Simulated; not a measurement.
# ZnBr2 (model cell, started as rutile): following an unstable mode, part 2 of 2

Wanted: the energy along a soft mode of ZnBr2 (model cell, started as rutile) and the structure at the end.

DFT PBEsol, scalar-relativistic, plane waves, PAW.

So far. Step 2 (Response at finite wavevector): Symmetry leaves 2 wavevectors to solve. The lowest mode among them, the acoustic zeros apart, lies at q = (0, 0, -0.5) and is imaginary, 51.0i cm⁻¹, so the energy falls along it. Step 3 (The mode frozen in, largest atomic shift 0 Å): At this level the gap is 1.79 eV on the k-mesh of the self-consistent run, which can miss the band edges.

The structure was built from a prototype and need not be the compound's stable phase.

## 4. The mode frozen in, largest atomic shift 0.22 Å

The atoms are moved along the unstable eigenvector, the largest shift by 0.22 Å, with the cell fixed.

input.yaml

```yaml
crystal:
  lattice:
    - [6.3778174714, 0.0, 0.0]
    - [0.0, 6.3778174714, 0.0]
    - [0.0, 0.0, 7.4190816726]
  atoms:
    - { symbol: Zn, position: [-0.0243913365, -0.0243913365, 0.0] }
    - { symbol: Zn, position: [0.0243913365, 0.0243913365, 0.5] }
    - { symbol: Zn, position: [0.5243913365, 0.4756086635, 0.25] }
    - { symbol: Zn, position: [0.4756086635, 0.5243913365, 0.75] }
    - { symbol: Br, position: [0.3160510805, 0.3160510805, 0.0] }
    - { symbol: Br, position: [0.3046564864, 0.3046564864, 0.5] }
    - { symbol: Br, position: [0.6953435136, 0.6953435136, 0.0] }
    - { symbol: Br, position: [0.6839489195, 0.6839489195, 0.5] }
    - { symbol: Br, position: [0.8046564864, 0.1953435136, 0.25] }
    - { symbol: Br, position: [0.8160510805, 0.1839489195, 0.75] }
    - { symbol: Br, position: [0.1839489195, 0.8160510805, 0.25] }
    - { symbol: Br, position: [0.1953435136, 0.8046564864, 0.75] }
kpoints:
  mp_grid: { grid: [4, 4, 4] }
hamiltonian:
  xc: pbesol
scf:
  occupations: { method: gaussian, width: 0.02 }
output:
  forces: true
  stress: true
  eigenvalues: true
```

Launch:

```console
$ dft run input.yaml --threads 8 --pin off --max-ram 14336MiB --backend cpu --events-out ev --progress --plain --runs-dir out
```

Numbers of over 12 decimals in the logs are rounded to 6 here.

The log of the run:

```text
[...]
Crystal: 12 atoms, lattice volume = 301.783 Å³
Basis set: ecut = 420 eV, 5909 PW (Γ), exchange–correlation on 90×90×100 points (8 copies of the dense FFT grid, shifted against one another)
Bands: 64, of which v1, the nominal top of the filled ones, is band 52 counted from 1 (51 counted from 0)
Symmetry: 8 space group operations
[...]
k-points: 18 of 64
[...]
k-point 0: bands = [... 48 lower, 3.4404, 3.4647, 3.4647, 3.7809, 5.7046, 7.4069, 7.4069, 8.3987, ... 4 higher]
  k-point 1: bands = [... 48 lower, 3.0982, 3.5095, 3.5428, 3.7088, 6.3088, 6.9654, 8.2380, 8.8987, ... 4 higher]
  k-point 2: bands = [... 48 lower, 3.3834, 3.3834, 3.5241, 3.5241, 6.8217, 6.8217, 9.1175, 9.1175, ... 4 higher]
  k-point 17: bands = [... 48 lower, 3.3628, 3.3628, 3.3628, 3.3628, 7.6297, 7.6297, 7.6297, 7.6297, ... 4 higher]
[key lines of the parts left out:]
SCF converged after 8 iterations
Free energy (F): -35024.348053 eV
Fermi energy:    4.742703 eV
P = ⅓ Tr σ = 0.5515 GPa (5.515 kbar)
```

The job ended after 4.3 s (8 threads of Intel Xeon 6975P-C (Granite Rapids), shared host; peak memory 1.1 GiB).

This step gave:

| Property | Result |
| --- | --- |
| pressure | 0.5515 GPa |
| gap on the k-mesh | 1.924 eV |
| energy from the undistorted cell | -1.949 meV/atom |

The energy, extrapolated to zero smearing, is -1.95 meV/atom against the undistorted cell.

The run ends at a pressure of 0.55 GPa, with forces up to 0.18 eV/Å.

## 5. Energy along the mode, all amplitudes (two of the runs are shown above)

An imaginary frequency means negative curvature, so the energy should fall and then rise again as anharmonic terms take over.

This step gave:

```yaml
depth_at_the_lowest_point_sampled: 1.949 meV/atom
largest_atomic_shift_at_that_point: 0.22 Å
```

Table of energy from the parent by largest atomic shift:

```tsv
largest atomic shift (Å)	energy from the parent (meV/atom)
0.000	0
0.040	-0.184
0.080	-0.689
0.140	-1.70
0.220	-1.95
0.320	5.32
```

Displacement at unit largest shift by atom:

```tsv
atom	x (Å)	y (Å)	z (Å)	size
Zn1	-0.707	-0.707	0.000	1.000
Zn2	0.707	0.707	0.000	1.000
Zn3	0.707	-0.707	0.000	1.000
Zn4	-0.707	0.707	0.000	1.000
Br5	0.165	0.165	0.000	0.233
Br6	-0.165	-0.165	0.000	0.233
Br7	0.165	0.165	0.000	0.233
Br8	-0.165	-0.165	0.000	0.233
Br9	-0.165	0.165	0.000	0.233
Br10	0.165	-0.165	0.000	0.233
Br11	-0.165	0.165	0.000	0.233
Br12	0.165	-0.165	0.000	0.233
```

The lowest of the steps tried is at 0.22 Å, 1.95 meV/atom below the parent; the bottom of the well need not coincide with a step.

## 6. Relaxation from the frozen mode

Starting from the lowest point found, all atoms and the cell are let go, so that strain and other modes of the same symmetry can join in.

input.yaml, as its differences from that of step 4:

```diff
@@ -23,3 +23,3 @@
 scf:
-  occupations: { method: gaussian, width: 0.02 }
+  occupations: { method: fixed }
 output:
@@ -28 +28,6 @@
   eigenvalues: true
+relax:
+  adjacent_minimum: "off"
+  f_tol: 0.002
+  max_steps: 120
+  cell: { stress_tol: 0.03 }
```

The log of the run:

```text
[...]
Crystal: 12 atoms, lattice volume = 301.783 Å³
Basis set: ecut = 420 eV, 5909 PW (Γ), exchange–correlation on 90×90×100 points (8 copies of the dense FFT grid, shifted against one another)
Bands: 64, of which v1, the nominal top of the filled ones, is band 52 counted from 1 (51 counted from 0)
Symmetry: 8 space group operations
[...]
k-points: 18 of 64
[...]
SCF iter   1: F=—  HF=-35024.354835 eV  |F-HF|=—  |Δ(HF+E_count)|=         —  Δρ=3.30e-3  dr2=3.20e-2  ethr=1.77e-3  ⟨swp⟩=5.4  Hψ=4845  notcnv=0  defer=167
[...]
SCF iter   7: F=-35024.348053 eV  HF=-35024.348053 eV  |F-HF|=2.01e-8  |Δ(HF+E_count)|=   5.40e-7  Δρ=3.12e-6  dr2=4.02e-8  ethr=9.62e-11  ⟨swp⟩=17.8  Hψ=7978  notcnv=0
SCF 1 converged in 7 iterations: F = -35024.348053 eV  dr2 = 4.02e-8
[...]
relax step   1: F+E_penalty+E_count = -35024.34805316 eV  Δ(F+E_penalty+E_count) = +0.000e0 eV  max|allowed force component| = 1.293e-1 eV/Å  Δτ_max = 0.0000 Å  P = +0.552 GPa  Ω = 301.783 Å³  (7 SCF iters, dr2 threshold 1.00e-7 eV, accepted)
Crystal: 12 atoms, lattice volume = 312.274 Å³
Basis set: ecut = 420 eV, 6141 PW (Γ), exchange–correlation on 90×90×100 points (8 copies of the dense FFT grid, shifted against one another)
[...]
iter 1 solved again at ethr=4.71e-5 eV; its pass at ethr=3.10e-3 eV (dr2=4.89e-2 eV) is discarded
[...]
SCF iter   6: F=-35024.404021 eV  HF=-35024.404020 eV  |F-HF|=1.17e-7  |Δ(HF+E_count)|=   3.07e-6  Δρ=8.48e-6  dr2=2.54e-7  ethr=1.15e-9  ⟨swp⟩=15.1  Hψ=7592  notcnv=0
SCF 2 converged in 6 iterations: F = -35024.404021 eV  dr2 = 2.54e-7
relax step   2: F+E_penalty+E_count = -35024.40402050 eV  Δ(F+E_penalty+E_count) = -5.597e-2 eV  max|allowed force component| = 5.162e-2 eV/Å  Δτ_max = 0.0475 Å  P = -0.074 GPa  Ω = 312.274 Å³  energy of the carried Pulay correction = -2.918e-3 eV  (6 SCF iters, dr2 threshold 1.20e-6 eV, accepted)
Crystal: 12 atoms, lattice volume = 325.334 Å³
Basis set: ecut = 420 eV, 6337 PW (Γ), exchange–correlation on 90×90×100 points (8 copies of the dense FFT grid, shifted against one another)
[...]
SCF iter   7: F=-35024.463047 eV  HF=-35024.463047 eV  |F-HF|=7.16e-8  |Δ(HF+E_count)|=   4.65e-7  Δρ=4.08e-6  dr2=7.29e-8  ethr=1.15e-9  ⟨swp⟩=16.3  Hψ=8313  notcnv=0
SCF 3 converged in 7 iterations: F = -35024.463047 eV  dr2 = 7.29e-8
relax step   3: F+E_penalty+E_count = -35024.46304680 eV  Δ(F+E_penalty+E_count) = -5.903e-2 eV  max|allowed force component| = 1.295e-1 eV/Å  Δτ_max = 0.0708 Å  P = -0.494 GPa  Ω = 325.334 Å³  energy of the carried Pulay correction = -6.415e-3 eV  (7 SCF iters, dr2 threshold 1.20e-6 eV, accepted)
[... from here on, the SCF cycles and remarks between the steps are left out ...]
relax step   4: F+E_penalty+E_count = -35024.49629356 eV  Δ(F+E_penalty+E_count) = -3.325e-2 eV  max|allowed force component| = 2.043e-1 eV/Å  Δτ_max = 0.0818 Å  P = -0.484 GPa  Ω = 336.574 Å³  energy of the carried Pulay correction = -9.310e-3 eV  (7 SCF iters, dr2 threshold 1.20e-6 eV, accepted)
relax step   5: F+E_penalty+E_count = -35024.55403569 eV  Δ(F+E_penalty+E_count) = -5.774e-2 eV  max|allowed force component| = 8.658e-2 eV/Å  Δτ_max = 0.1537 Å  P = -0.351 GPa  Ω = 357.198 Å³  energy of the carried Pulay correction = -1.437e-2 eV  (7 SCF iters, dr2 threshold 1.20e-6 eV, accepted)
relax step   6: F+E_penalty+E_count = -35024.58996365 eV  Δ(F+E_penalty+E_count) = -3.593e-2 eV  max|allowed force component| = 1.802e-2 eV/Å  Δτ_max = 0.0501 Å  P = +0.163 GPa  Ω = 345.563 Å³  energy of the carried Pulay correction = -1.155e-2 eV  (7 SCF iters, dr2 threshold 4.96e-7 eV, accepted)
relax step   7: F+E_penalty+E_count = -35024.59051485 eV  Δ(F+E_penalty+E_count) = -5.512e-4 eV  max|allowed force component| = 8.410e-3 eV/Å  Δτ_max = 0.0028 Å  P = -0.035 GPa  Ω = 346.992 Å³  energy of the carried Pulay correction = -1.190e-2 eV  (6 SCF iters, dr2 threshold 7.99e-8 eV, accepted)
relax step   8: F+E_penalty+E_count = -35024.59063609 eV  Δ(F+E_penalty+E_count) = -1.212e-4 eV  max|allowed force component| = 1.196e-3 eV/Å  Δτ_max = 0.0019 Å  P = +0.002 GPa  Ω = 346.763 Å³  energy of the carried Pulay correction = -1.185e-2 eV  (7 SCF iters, dr2 threshold 4.83e-9 eV, accepted)
relax step   9: F+E_penalty+E_count = -35024.60635713 eV  Δ(F+E_penalty+E_count) = -1.572e-2 eV  max|allowed force component| = 2.288e-3 eV/Å  Δτ_max = 0.0000 Å  P = +0.035 GPa  Ω = 346.763 Å³  stress off target by 5.34e-2 GPa  SCF on the basis re-selected at this cell (its energy is not comparable with the rows above)  (9 SCF iters)
relax step  10: F+E_penalty+E_count = -35024.60644712 eV  Δ(F+E_penalty+E_count) = -8.999e-5 eV  max|allowed force component| = 2.348e-3 eV/Å  Δτ_max = 0.0062 Å  P = +0.006 GPa  Ω = 348.161 Å³  energy of the carried Pulay correction = -3.345e-4 eV  (7 SCF iters, dr2 threshold 7.12e-9 eV, accepted)
relax step  11: F+E_penalty+E_count = -35024.60621492 eV  Δ(F+E_penalty+E_count) = +2.322e-4 eV  max|allowed force component| = 4.301e-3 eV/Å  Δτ_max = 0.0058 Å  P = -0.000 GPa  Ω = 349.169 Å³  energy of the carried Pulay correction = -5.793e-4 eV  (8 SCF iters, dr2 threshold 3.45e-10 eV, accepted)
relax step  12: F+E_penalty+E_count = -35024.60631441 eV  Δ(F+E_penalty+E_count) = -9.949e-5 eV  max|allowed force component| = 2.556e-4 eV/Å  Δτ_max = 0.0016 Å  P = -0.000 GPa  Ω = 348.995 Å³  energy of the carried Pulay correction = -5.349e-4 eV  (7 SCF iters, dr2 threshold 1.16e-9 eV, accepted)
[...]
SCF iter   1: F=—  HF=-35024.606141 eV  |F-HF|=—  |Δ(HF+E_count)|=         —  Δρ=7.45e-5  dr2=4.67e-7  ethr=6.80e-7  ⟨swp⟩=3.6  Hψ=7853  notcnv=0  defer=178
eigensolver tolerance schedule: the retry pair's looser diagonalisation over-reported the residual by 1513.84 of it (diagonalisation noise at 0.50 of the residual, at the tolerance the schedule requests for it); recorded, not acted on — ethr = c·dr2/N_el stays at c = 1.0e-1
[...]
SCF iter   2: F=—  HF=-35024.606666 eV  |F-HF|=—  |Δ(HF+E_count)|=   5.25e-4  Δρ=3.86e-5  dr2=2.54e-7  ethr=4.49e-10  ⟨swp⟩=3.2  Hψ=2814  notcnv=0  defer=173
[...]
SCF iter   6: F=-35024.606852 eV  HF=-35024.606852 eV  |F-HF|=1.51e-9  |Δ(HF+E_count)|=   4.85e-9  Δρ=1.16e-7  dr2=2.26e-11  ethr=1.00e-12  ⟨swp⟩=5.0  Hψ=4756  notcnv=0
SCF 13 converged in 6 iterations: F = -35024.606852 eV  dr2 = 2.26e-11
relax step  13: F+E_penalty+E_count = -35024.60685194 eV  Δ(F+E_penalty+E_count) = -5.375e-4 eV  max|allowed force component| = 2.858e-4 eV/Å  Δτ_max = 0.0000 Å  P = -0.001 GPa  Ω = 348.995 Å³  stress off target by 1.59e-3 GPa  SCF on the basis re-selected at this cell (its energy is not comparable with the rows above)  (6 SCF iters)
[...]
SCF converged after 6 iterations
Free energy (F): -35024.606852 eV
[...]
Internal energy: -35024.606852 eV  (E = F + TS)
E sigma→0 (E₀):  -35024.606852 eV
Fermi energy:    2.177849 eV
[...]
--- Forces (eV/Å), atoms counted from 1 ---
  atom   1  Zn     0.00010520     0.00010520    -0.00000000
  atom   2  Zn    -0.00010520    -0.00010520    -0.00000000
  atom   3  Zn    -0.00010520     0.00010520    -0.00000000
  atom   4  Zn     0.00010520    -0.00010520     0.00000000
  atom   5  Br    -0.00011557    -0.00011557     0.00000000
  atom   6  Br    -0.00028578    -0.00028578     0.00000000
  atom   7  Br     0.00028578     0.00028578    -0.00000000
  atom   8  Br     0.00011557     0.00011557    -0.00000000
  atom   9  Br    -0.00028578     0.00028578     0.00000000
  atom  10  Br    -0.00011557     0.00011557    -0.00000000
  atom  11  Br     0.00011557    -0.00011557     0.00000000
  atom  12  Br     0.00028578    -0.00028578    -0.00000000
  max |Σ_I F_I| component: 4.85e-18 eV/Å
--- Stress (GPa, compression-positive) ---
       -0.001134      -0.000000       0.000000
       -0.000000      -0.001134       0.000000
        0.000000       0.000000      -0.001587
  P = ⅓ Tr σ = -0.0013 GPa (-0.013 kbar)
--- Band table (eV; the first three rows and the last of 18) ---
  k-point 0: bands = [... 48 lower, 1.8078, 1.8566, 2.1218, 2.1218, 4.7893, 6.1738, 6.1738, 7.1853, ... 8 higher]
  k-point 1: bands = [... 48 lower, 1.6839, 1.8600, 1.8622, 1.9605, 5.3663, 6.0149, 6.6197, 7.5472, ... 8 higher]
  k-point 2: bands = [... 48 lower, 1.7640, 1.7640, 1.9235, 1.9235, 5.9854, 5.9854, 7.3952, 7.3952, ... 8 higher]
  k-point 17: bands = [... 48 lower, 1.7851, 1.7851, 1.7851, 1.7851, 6.4357, 6.4357, 6.4357, 6.4357, ... 8 higher]
--- Relaxed structure (11 steps of the walk, 11 accepted, 2 SCFs on fresh bases) ---
  F+E_penalty+E_count = -35024.60685194 eV   max|allowed force component| = 2.858e-4 eV/Å   (the final SCF, on the basis selected at the relaxed cell)
  cell:  # Å, volume = 348.9949 Å³
    - [6.957710, 0, 0.0]
    - [0, 6.957710, 0]
    - [0.0, 0, 7.209190]
  atoms:
    - { symbol: Zn, position: [-0.060737, -0.060737, 0] }
    - { symbol: Zn, position: [0.060737, 0.060737, 0.500000] }
    - { symbol: Zn, position: [0.560737, 0.439263, 0.250000] }
    - { symbol: Zn, position: [0.439263, 0.560737, 0.750000] }
    - { symbol: Br, position: [0.345427, 0.345427, 0] }
    - { symbol: Br, position: [0.309358, 0.309358, 0.500000] }
    - { symbol: Br, position: [0.690642, 0.690642, 0] }
    - { symbol: Br, position: [0.654573, 0.654573, 0.500000] }
    - { symbol: Br, position: [0.809358, 0.190642, 0.250000] }
    - { symbol: Br, position: [0.845427, 0.154573, 0.750000] }
    - { symbol: Br, position: [0.154573, 0.845427, 0.250000] }
    - { symbol: Br, position: [0.190642, 0.809358, 0.750000] }
```

The job ended after 70 s (8 threads; peak memory 1.3 GiB).

The steps of the relaxation:

```tsv
step	energy less that of the first step (eV)	largest force component (eV/Å)	pressure (GPa)	volume (Å³)
1	0.0000	0.1293	0.55	301.78
2	-0.0560	0.0516	-0.07	312.27
3	-0.1150	0.1295	-0.49	325.33
4	-0.1482	0.2043	-0.48	336.57
5	-0.2060	0.0866	-0.35	357.20
6	-0.2419	0.0180	0.16	345.56
7	-0.2425	0.0084	-0.03	346.99
8	-0.2426	0.0012	0.00	346.76
9*	-0.2583	0.0023	0.03	346.76
10	-0.2584	0.0023	0.01	348.16
11	-0.2582	0.0043	0.00	349.17
12	-0.2583	0.0003	0.00	348.99
13*	-0.2588	0.0003	0.00	348.99
```

Relaxation steps marked * repeat the geometry before them on a plane-wave basis chosen anew for their cell, so energy and pressure can jump there.

Forces are held to the 8 operations that the run works with; a distortion that breaks them can't arise in this run.

```tsv
conventional cell, symmetrised	before	after	change
a (Å)	6.378	6.958	+9.1 %
b (Å)	6.378	6.958	+9.1 %
c (Å)	7.419	7.209	-2.8 %
volume (Å³/atom)	25.15	29.08	+15.6 %
```

The atoms that moved most (Å, as changes of fractional coordinates times the final cell):

```tsv
atom	dx	dy	dz	length
Zn2	0.253	0.253	0.000	0.358
Zn4	-0.253	0.253	0.000	0.358
Zn3	0.253	-0.253	0.000	0.358
Zn1	-0.253	-0.253	0.000	0.358
Br8	-0.204	-0.204	0.000	0.289
Br5	0.204	0.204	0.000	0.289
Br10	0.204	-0.204	0.000	0.289
Br11	-0.204	0.204	0.000	0.289
```

Final coordinates:

```
Zn Br
1.0
     6.95771    0.00000    0.00000
     0.00000    6.95771    0.00000
     0.00000    0.00000    7.20919
Zn Br
4 8
Direct
  0.93926 0.93926 0.00000
  0.06074 0.06074 0.50000
  0.56074 0.43926 0.25000
  0.43926 0.56074 0.75000
  0.34543 0.34543 0.00000
  0.30936 0.30936 0.50000
  0.69064 0.69064 0.00000
  0.65457 0.65457 0.50000
  0.80936 0.19064 0.25000
  0.84543 0.15457 0.75000
  0.15457 0.84543 0.25000
  0.19064 0.80936 0.75000
```

This step gave:

* pressure: -0.001285 GPa
* gap on the k-mesh: 2.611 eV
* volume per atom: 29.08 Å³

The distorted start has space group P4_12_12; the relaxation ends in P4_12_12.

## 7. Outcome

* unstable mode of the parent: q = (0, 0, -0.5), 51i cm⁻¹
* depth at the lowest point sampled: 1.95 meV/atom
* largest atomic shift at that point: 0.22 Å
* space group reached (within 0.01 Å): P4_12_12
* energy gained over the parent (first relaxation, on the mesh of the frozen mode): 23.5 meV/atom
* volume per atom, phase reached: 29.1 Å³
* gap on the k-mesh, phase reached: 2.61 eV

Along this mode the structure falls into P4_12_12, 23.5 meV/atom below the parent. At the parent's cell the well is 1.949 meV/atom deep on the steps tried, with its lowest point at a shift of 0.22 Å. Relaxing atoms and cell changes the gain by +21.57 meV/atom against the lowest step (energies at zero smearing). Most of the total comes from this relaxation. The modes of the phase reached were not computed on this path. Of the 6 patterns followed to their end from this parent, this one ends 2.56 meV/atom above the lowest, Pmn2_1. Each path keeps the symmetry of its pattern, so a lower phase may lie along a pattern not tried. With the field response the log warns that the k mesh is coarse for the force constants too, so the frequencies may not be converged. The q mesh is too sparse to interpolate, so only the solved wavevectors are given. The program warns that the interpolation holds no quadrupole term, so branches close to Γ can be off in this crystal. The volume moved by more than a tenth on the k mesh of the start, so the energy gain is rough. The starting cell was built on a prototype and not taken from a measurement, so the phase need not exist.

[Logs are printed without paths, hosts, clocks, repeated set-up lines and the standing remarks that a program may print on its own settings, such as how far it seeks lower states.]

[Hosts, paths, dates, database ids (printed as entryN), source tags and the programs' standing remarks are cut or masked in the printed files.]
